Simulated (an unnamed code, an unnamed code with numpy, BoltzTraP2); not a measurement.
# Strain and the band edges of CsTlF2 (invented, alpha-NaFeO2 type), part 2 of 2

What does a small strain do to the gap and valleys of CsTlF2 (invented, alpha-NaFeO2 type)? The cell was relaxed beforehand at this level; its volume lies 3.7 % over that of the starting entry.

unnamed code; DFT PBE, scalar-relativistic, plane waves, PAW.

So far. Step 5 (Strained cell: uniform, -0.5 %): The pressure is 0.39 GPa.

## Step 8: Strained cell: along z, +0.5 % (continued)

From the run's Fermi level; bands 1 to 18 are filled. Levels at the listed points:

```csv
k1,k2,k3,band 16 (eV),band 17 (eV),band 18 (eV),band 19 (eV),band 20 (eV),band 21 (eV)
0.5,0.5,0.5,-2.997,-2.997,-2.164,1.818,4.307,5.778
0,0,0.5,-2.906,-2.826,-1.818,2.094,3.088,5.169
0,0.5,0,-2.906,-2.826,-1.818,2.094,3.088,5.169
0.5,0,0,-2.906,-2.826,-1.818,2.094,3.088,5.169
-0.2139,0.5,0.2139,-2.898,-2.872,-1.802,2.999,3.692,3.898
-0.2139,0.2139,0.5,-2.898,-2.872,-1.802,2.999,3.692,3.898
0.5,-0.2139,0.2139,-2.898,-2.872,-1.802,2.999,3.692,3.898
```

## Step 9: Strained cell: along z, -0.5 %

The same strain reversed: the difference of the two runs gives the linear term.

The cell differs from the one that the last finished run ended in (a 7.261 → 7.197 Å, b 7.261 → 7.197 Å, c 7.261 → 7.197 Å, α 33.4 → 33.7°, β 33.4 → 33.7°, γ 33.4 → 33.7°).

Input file input.yaml:

```yaml
crystal:
  lattice:
    - [2.0864613512, 1.2046190228, 6.7816635801]
    - [-2.0864613512, 1.2046190228, 6.7816635801]
    - [0.0, -2.4092380456, 6.7816635801]
  atoms:
    - { symbol: Cs, position: [1.0, 0.0, 0.0] }
    - { symbol: Tl, position: [0.5, 0.5, 0.5] }
    - { symbol: F, position: [0.2445657463, 0.2445657463, 0.2445657463] }
    - { symbol: F, position: [0.7554342537, 0.7554342537, 0.7554342537] }
kpoints:
  mp_grid: { grid: [6, 6, 6] }
hamiltonian:
  xc: pbe
scf:
  occupations: { method: gaussian, width: 0.01 }
  n_extra_bands: 7
output:
  forces: true
  stress: true
  eigenvalues: true
  eigenstates:
    kpoints:
      - [0.5, 0.5, 0.5]
      - [0.0, 0.0, 0.5]
      - [0.0, 0.5, 0.0]
      - [0.5, 0.0, 0.0]
      - [-0.21387337, 0.5, 0.21387337]
      - [-0.21387337, 0.21387337, 0.5]
      - [0.5, -0.21387337, 0.21387337]
  write_potential: true
  volumetric_format: npy
relax:
  adjacent_minimum: "off"
  f_tol: 0.002
  max_steps: 30
```

Run with:

```
$ dft run input.yaml --threads 2 --pin off --max-ram 5120MiB --backend cpu --events-out ev --progress --plain --runs-dir out
```

Numbers of over 12 decimals in the logs are rounded to 6 here.

The log of the run:

```text
[...]
Crystal: 4 atoms, lattice volume = 102.270 Å³
Basis set: ecut = 420 eV, 1973 PW (Γ), FFT grids on a1−a2, a2, −a2+a3, exchange–correlation on 60×100×60 points (8 copies of the dense FFT grid, shifted against one another)
Bands: 25, of which v1, the nominal top of the filled ones, is band 18 counted from 1 (17 counted from 0)
Symmetry: 12 space group operations
[...]
--- Relaxed structure (3 steps of the walk, 2 accepted, 0 SCFs on fresh bases) ---
  F+E_penalty+E_count = -18734.72777545 eV   max|allowed force component| = 6.284e-5 eV/Å
  atoms:
    - { symbol: Cs, position: [1.0, -5.551115123125783e-17, 5.551115123125783e-17] }
    - { symbol: Tl, position: [0.500000, 0.500000, 0.500000] }
    - { symbol: F, position: [0.244520, 0.244520, 0.244520] }
    - { symbol: F, position: [0.755480, 0.755480, 0.755480] }
[key lines of the parts left out:]
SCF converged after 5 iterations
Free energy (F): -18734.727775 eV
Fermi energy:    5.516942 eV
P = ⅓ Tr σ = 0.1252 GPa (1.252 kbar)
```

Run time: 6.8 s. Hardware: 2 threads of Arm Neoverse V2, shared host; peak memory 0.41 GiB.

From the run's Fermi level; bands 1 to 18 are filled. Levels at the listed points:

```csv
k1,k2,k3,band 16 (eV),band 17 (eV),band 18 (eV),band 19 (eV),band 20 (eV),band 21 (eV)
0.5,0.5,0.5,-3.028,-3.028,-2.17,1.811,4.337,5.747
0,0,0.5,-2.93,-2.845,-1.811,2.104,3.063,5.216
0,0.5,0,-2.93,-2.845,-1.811,2.104,3.063,5.216
0.5,0,0,-2.93,-2.845,-1.811,2.104,3.063,5.216
-0.2139,0.5,0.2139,-2.918,-2.894,-1.793,3.034,3.71,3.874
-0.2139,0.2139,0.5,-2.918,-2.894,-1.793,3.034,3.71,3.874
0.5,-0.2139,0.2139,-2.918,-2.894,-1.793,3.034,3.71,3.874
```

## Step 10: Deformation potentials

Levels of different cells share no zero. Differences between bands need none; single edges are taken against a deep semicore band.

This step: DFT PBE, scalar-relativistic, plane waves, PAW (unnamed code with numpy post-processing).

Numbers from this step:

- modulus for uniform scaling (Voigt): 25.2 GPa
- longitudinal constants: 36.9, 36.9, 36.6 GPa, along x, y and z of the run's Cartesian frame, ions relaxed
- bulk modulus: 25.2 GPa
- volume deformation potential of the gap: 0.555 eV, dE_gap/dlnV
- pressure coefficient of the gap: -21.6 meV/GPa

Central differences at +-0.005; hydro per unit volume strain; mean over a degenerate set; potential at the nuclei: smooth potential under a Gaussian of 0.2 Å, mean over atoms; neither reference gives absolute potentials. Deformation, by row:

```csv
strain,band,point,kx (Å⁻¹),ky (Å⁻¹),kz (Å⁻¹),"dE/d(strain), from the electrostatic potential at the nuclei (eV)",the same from the deepest semicore band (eV),lowest branch less the mean (eV),highest branch less the mean (eV)
hydro,conduction,T,0,0,-0.461,-,-,-,-
hydro,conduction,L,0,0.869,-0.154,-,-,-,-
hydro,valence,"(-0.79,-0.5,-0.21)",0.431,0.746,0.461,-,-,-,-
xx,conduction,T,0,0,-0.461,-,-,-,-
xx,conduction,L,0,0.869,-0.154,-,-,-,-
xx,valence,"(-0.79,-0.5,-0.21)",0.431,0.746,0.461,-,-,-,-
zz,conduction,T,0,0,-0.461,-,-2.927,-,-
zz,conduction,L,0,0.869,-0.154,-,-4.672,-,-
zz,valence,"(-0.79,-0.5,-0.21)",0.431,0.746,0.461,-,-4.519,-,-
```

One per cent more volume, by uniform scaling, moves the gap of 3.61 eV by +6 meV.

## Step 11: Outcome

| Item | Value |
| --- | --- |
| modulus for uniform scaling (Voigt) | 25.2 GPa |
| longitudinal constants | 36.9, 36.9, 36.6 GPa, along x, y and z of the run's Cartesian frame, ions relaxed |
| bulk modulus | 25.2 GPa |
| volume deformation potential of the gap | 0.555 eV, dE_gap/dlnV |
| pressure coefficient of the gap | -21.6 meV/GPa |

What this shows: The gap changes by 0.56 eV per unit of uniform volume strain, and by -22 meV per GPa of hydrostatic pressure. Uniform shrinking of the cell narrows the gap. Differences between bands need no reference. Shifts of a single edge depend on the reference, and the one used here is not absolute. Spin–orbit coupling is left out, which can shift and split bands of the heavier elements. The structure was built on a prototype and is not known to exist; its stability against other structures was not tested. A zone-centre mode is imaginary: this structure is unstable and would distort. Heavy hole masses rest on level differences of a few meV, which the changing plane-wave count disturbs at this cutoff; they can be off by a quarter.

[Launcher and loader lines and one remark on files are left out of these logs.]

[Logs are printed without paths, hosts, clocks, repeated set-up lines and the standing remarks that a program may print on its own settings, such as how far it seeks lower states.]

[Hosts, paths, dates, database ids (printed as entryN), source tags and the programs' standing remarks are cut or masked in the printed files.]
